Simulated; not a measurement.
# NaTe3I (built on the sites of a database entry of KIO3): from the cell to its phonons

Wanted: vibrations and spectra of NaTe3I (built on the sites of a database entry of KIO3); the cell is already relaxed. After the zone centre comes a 2×2×2 q mesh on a 6×6×6 k mesh.

Method: DFT PBE+D4, scalar-relativistic, plane waves, PAW.

The structure was built from a prototype and need not be the compound's stable phase.

### 1. Starting point

The structure is trigonal, space group R3m (No. 160). Conventional cell: a = 8.550 Å, b = 8.550 Å, c = 9.494 Å, α = 90.00°, β = 90.00°, γ = 120.00°. Na has 1 I at 2.92 Å and 3 Te at 3.18 Å nearest. Nearest to I lie 1 Na at 2.92 Å. Nearest to Te lie 2 Te at 2.83 Å and 1 Na at 3.18 Å. Farther neighbours and most contacts between anions are not listed.

### 2. Zone-centre response

The cell comes from relaxations at this level that are not shown. The zone centre comes first: it holds the modes that light can see, as far as symmetry allows. No field response is asked.

File input.yaml:

```yaml
crystal:
  lattice:
    - [4.2751730163, 2.4682741648, 3.164554825]
    - [-4.2751730163, 2.4682741648, 3.164554825]
    - [0.0, -4.9365427106, 3.1645592078]
  atoms:
    - { symbol: Na, position: [0.0303492098, 0.0303492098, 0.0303492098] }
    - { symbol: I, position: [0.7226307282, 0.7226307282, 0.7226307282] }
    - { symbol: Te, position: [0.4278235127, 0.0962730368, 0.4278235127] }
    - { symbol: Te, position: [0.4278235127, 0.4278235127, 0.0962730368] }
    - { symbol: Te, position: [0.0962730368, 0.4278235127, 0.4278235127] }
kpoints:
  mp_grid: { grid: [6, 6, 6] }
hamiltonian:
  xc: pbe
  dispersion: d4
scf:
  occupations: { method: gaussian, width: 0.01 }
output:
  eigenvalues: true
phonons:
  method: dfpt
```

The run is started by

```
dft run input.yaml --threads 8 --pin off --max-ram 14336MiB --backend cpu --events-out ev --progress --plain --runs-dir out
```

Numbers of over 12 decimals in the logs are rounded to 6 here.

The program printed:

```text
Engine: dft, aarch64-unknown-linux-gnu
Pseudopotentials: kind: paw
Pseudopotential: Na, paw, valence charge 9, recommended cutoff 420 eV (normal), Na.paw
Pseudopotential: I, paw, valence charge 17, recommended cutoff 420 eV (normal), I.paw
Pseudopotential: Te, paw, valence charge 16, recommended cutoff 420 eV (normal), Te.paw
Functional definition: PBE
  parameter kappa = 0.804
  parameter beta = 0.066725
  exchange = pbe_x(kappa = kappa, mu = beta*pi^2/3)
  correlation = pbe_c(beta = beta)
Crystal: 5 atoms, lattice volume = 200.360 Å³
Basis set: ecut = 420 eV, 3965 PW (Γ), exchange–correlation on 80×80×80 points (8 copies of the dense FFT grid, shifted against one another)
Bands: 45, of which v1, the nominal top of the filled ones, is band 37 counted from 1 (36 counted from 0)
Symmetry: 6 space group operations
k-points: 112 of 216 (irreducible under 1 space group operation, time reversal used)
Non-local potential: Na, projectors of the file, l = 0: 3, l = 1: 2, l = 2: 1
Non-local potential: I, projectors of the file, l = 0: 2, l = 1: 2, l = 2: 2, l = 3: 2
Non-local potential: Te, projectors of the file, l = 0: 2, l = 1: 2, l = 2: 2, l = 3: 2
PAW form: soft (Blöchl's): semilocal exchange-correlation on the pseudo side does not see the compensation charge
PAW one-centre angular grid: Na, 110 points (default); XC on 64 Gauss nodes
PAW one-centre angular grid: I, 590 points (default); XC on 64 Gauss nodes
PAW one-centre angular grid: Te, 590 points (default); XC on 64 Gauss nodes
Initial density: superposition of atomic densities (neutral atoms: chi_scale 0, normalization atom), corrected by the library's trained network
Initial wavefunctions: pseudopotential atomic-orbital guess
Functional: x = pbe(κ = 0.804, μ = 0.219515), c = pbe(β = 0.066725)
SCF iter   1: F=—  HF=-29941.519935 eV  |F-HF|=—  |Δ(HF+E_count)|=         —  Δρ=3.23e-3  dr2=2.73e-2  ethr=1.77e-3  ⟨swp⟩=9.0  Hψ=23018  notcnv=0  defer=4
preconditioner: auto → Resta (q_TF=auto, 2.311 Å⁻¹)  ε∞=3.3  [insulator: Δε(μ)=0.233 eV  Ē_g=8.770 eV  σ=0.010 eV  W_gap=1.00  n_scr=32 (ndim 8)  ℏωp=13.4 eV  f_vac=0.166  D(μ)=0.00/eV (n_scr^D=0)  ε∞_Penn≈3.3]
SCF iter   2: F=—  HF=-29941.513927 eV  |F-HF|=—  |Δ(HF+E_count)|=   6.01e-3  Δρ=1.71e-3  dr2=8.07e-3  ethr=3.69e-5  ⟨swp⟩=2.6  Hψ=10038  notcnv=0  defer=391
SCF iter   3: F=—  HF=-29941.513243 eV  |F-HF|=—  |Δ(HF+E_count)|=   6.84e-4  Δρ=5.04e-4  dr2=5.98e-4  ethr=1.09e-5  ⟨swp⟩=3.0  Hψ=9208  notcnv=0  defer=391
SCF iter   4: F=—  HF=-29941.513075 eV  |F-HF|=—  |Δ(HF+E_count)|=   1.68e-4  Δρ=1.99e-4  dr2=1.03e-4  ethr=8.09e-7  ⟨swp⟩=2.0  Hψ=8595  notcnv=0  defer=391
SCF iter   5: F=—  HF=-29941.513131 eV  |F-HF|=—  |Δ(HF+E_count)|=   5.59e-5  Δρ=4.78e-5  dr2=6.80e-6  ethr=1.39e-7  ⟨swp⟩=2.0  Hψ=8623  notcnv=0  defer=391
SCF iter   6: F=—  HF=-29941.513135 eV  |F-HF|=—  |Δ(HF+E_count)|=   4.37e-6  Δρ=2.10e-5  dr2=1.00e-6  ethr=9.19e-9  ⟨swp⟩=2.0  Hψ=5983  notcnv=0  defer=391
SCF iter   7: F=—  HF=-29941.513135 eV  |F-HF|=—  |Δ(HF+E_count)|=   3.93e-7  Δρ=5.21e-6  dr2=4.51e-8  ethr=1.36e-9  ⟨swp⟩=2.0  Hψ=8793  notcnv=0  defer=391
SCF iter   8: F=—  HF=-29941.513136 eV  |F-HF|=—  |Δ(HF+E_count)|=   2.87e-8  Δρ=1.33e-6  dr2=4.60e-9  ethr=6.10e-11  ⟨swp⟩=2.0  Hψ=8793  notcnv=0  defer=391
SCF iter   9: F=—  HF=-29941.513136 eV  |F-HF|=—  |Δ(HF+E_count)|=   9.46e-9  Δρ=5.45e-7  dr2=4.61e-10  ethr=6.22e-12  ⟨swp⟩=2.0  Hψ=8793  notcnv=0  defer=391
SCF iter  10: F=—  HF=-29941.513136 eV  |F-HF|=—  |Δ(HF+E_count)|=  3.38e-10  Δρ=1.78e-7  dr2=6.33e-11  ethr=1.00e-12  ⟨swp⟩=2.0  Hψ=8793  notcnv=0  defer=391
SCF iter  11: F=-29941.513136 eV  HF=-29941.513136 eV  |F-HF|=1.82e-11  |Δ(HF+E_count)|=  1.46e-11  Δρ=3.76e-8  dr2=3.65e-12  ethr=1.00e-12  ⟨swp⟩=14.7  Hψ=29491  notcnv=0
SCF 1 converged in 11 iterations: F = -29941.513136 eV  dr2 = 3.65e-12
  greatest PAW one-centre occupation: 0.999 electrons in one spin orbital (limit 2), on the Na atom at site 0 (counted from 0), in its partial waves of l = 0
DFPT response loops at Γ: preconditioner auto → none (the input reference at scf.mixing.eps_inf says where Resta's filter doesn't serve); β = 0.50; Broyden in place of MSR1
SCF converged after 11 iterations
Free energy (F): -29941.513136 eV
Harris-Foulkes:  -29941.513136 eV  (|F-HF|=1.82e-11)
Internal energy: -29941.513136 eV  (E = F + TS)
E sigma→0 (E₀):  -29941.513136 eV
Fermi energy:    5.313203 eV
--- Per-component energies (eV) ---
  E_band       = -1551.053219
  E_kinetic    = 849.927009
  E_local      = -8386.738779  (includes V_loc(G=0)·N_el)
  E_nonlocal   = -906.735609
  E_hartree    = 4488.283965
  E_xc         = -538.748170
  E_vxc        = -489.220664  (∫ρ·V_xc dr)
  E_paw        = -19065.505174  (= ΣΔE_a)
  E_vpaw       = -1594.852465  (= ΣTr[D̂ρ^β])
  E_aug_tail   = -0.000598  (compensation charges beyond the density's cutoff)
  E_ewald      = -6380.512025
  E_disp       = -1.483754  (pairwise vdW)
  E_smearing   = -0.000000  (= −TS)
  E_closure    = -0.000000  (closes the sum)
  Σ components = -29941.513136   (vs F -29941.513136, Δ=0.00e0)
--- Band table (eV; the first three rows and the last of 112) ---
  k-point 0: bands = [... 33 lower, 3.1396, 3.4339, 4.2520, 4.2520, 5.3993, 7.1730, 7.1730, 8.1029, ... 4 higher]
  k-point 1: bands = [... 33 lower, 3.1839, 3.4262, 4.1714, 4.3628, 5.4930, 6.9372, 7.1315, 8.5189, ... 4 higher]
  k-point 2: bands = [... 33 lower, 3.2031, 3.6422, 4.0509, 4.6328, 5.5519, 6.6757, 7.1302, 8.9838, ... 4 higher]
  k-point 111: bands = [... 33 lower, 3.7121, 3.7121, 5.2267, 5.2267, 6.4856, 6.6582, 6.6582, 8.7227, ... 4 higher]
--- Phonons (Γ-DFPT): 6 representative perturbations + reference, on 112 of 216 k-points (Σ response iterations 23) ---
  k mesh reduced under 1 symmetry operation, with k and −k counted as one. Each operation leaves every solved perturbation unchanged. A smaller set is not used because it would not reduce the number of displacements times k-points to solve
  ASR residual: 5.491e-5 → 0.000e0 eV/Å²; symmetrization residual: 2.617e-4 eV/Å²
  pairwise dispersion correction: d4 (s6 = 1.0, s8 = 0.95948085, s9 = 1.0, a1 = 0.38574991, a2_bohr = 4.80688534), with the weights of each atom's references fixed at the reference crystal's, and the forces and stress that the weights' published response gives there kept as a pressure on the atom's counted neighbours (hamiltonian.dispersion)
  ASR residual per site (eV/Å²): 5.89e-6 2.98e-6 5.10e-5 5.49e-5 5.10e-5
  Γ frequencies (cm⁻¹): -31.66 -27.12 -27.12 0.00 0.00 0.00 61.90 61.90 70.23 70.23 74.26 131.99 131.99 188.74 230.31
  non-analytic LO–TO correction: not included (Born effective charges unavailable; polar crystals: no LO–TO splitting at Γ)
```

Wall time 97 s (8 threads of Arm Neoverse V2, shared host); peak memory 3.3 GiB.

Numbers from this step:

```
gap on the k-mesh                                       : 0.1726 eV
volume per atom                                         : 40.07 Å³
sum-rule residual before enforcement                    : 5.49e-5 eV/Å²
point group                                             : 3m
highest optical mode at the zone centre (no LO-TO term) : 230.3 cm⁻¹
lowest optical zone-centre mode                         : -31.66 cm⁻¹
```

Without the LO-TO term. Patterns of degenerate modes are one choice out of their space. The modes at Γ (shares of kinetic energy by element, %) (negative means imaginary):

```tsv
mode	frequency (cm⁻¹)	symmetry	Na %	I %	Te %
1	-31.7	A2	0	0	100
2	-27.1	E	40	13	48
3	-27.1	E	40	13	48
4	0.0	acoustic	4	24	72
5	0.0	acoustic	4	24	72
6	0.0	acoustic	4	24	72
7	61.9	E	15	56	29
8	61.9	E	15	56	29
9	70.2	E	41	7	52
10	70.2	E	41	7	52
11	74.3	A1	2	72	27
12	132.0	E	0	1	99
13	132.0	E	0	1	99
14	188.7	A1	8	0	91
15	230.3	A1	86	4	10
```

Displacements in mode 1 (-31.7 cm⁻¹), the largest set to 1:
```
Na1  0.00  0.00  0.00
I2   0.00  0.00  0.00
Te3 -0.50 -0.87  0.00
Te4  1.00  0.00  0.00
Te5 -0.50  0.87  0.00
```

Displacements in mode 13 (132.0 cm⁻¹), the largest set to 1:
```
Na1  0.00  0.01  0.00
I2  -0.01  0.20  0.00
Te3 -0.95 -0.54  0.00
Te4  0.07  1.00 -0.01
Te5  0.90 -0.66  0.00
```

Before it was imposed, the acoustic sum rule was missed by 5.5e-5 eV/Å². Small misses are needed for a sound result but don't prove that mesh and cutoff are converged. The lowest optical mode is imaginary, 31.7i cm⁻¹, so the energy falls along it.

(Continued in part 2 of 2.)

[Logs are printed without paths, hosts, clocks, repeated set-up lines and the standing remarks that a program may print on its own settings, such as how far it seeks lower states.]

[Hosts, paths, dates, database ids (printed as entryN), source tags and the programs' standing remarks are cut or masked in the printed files.]
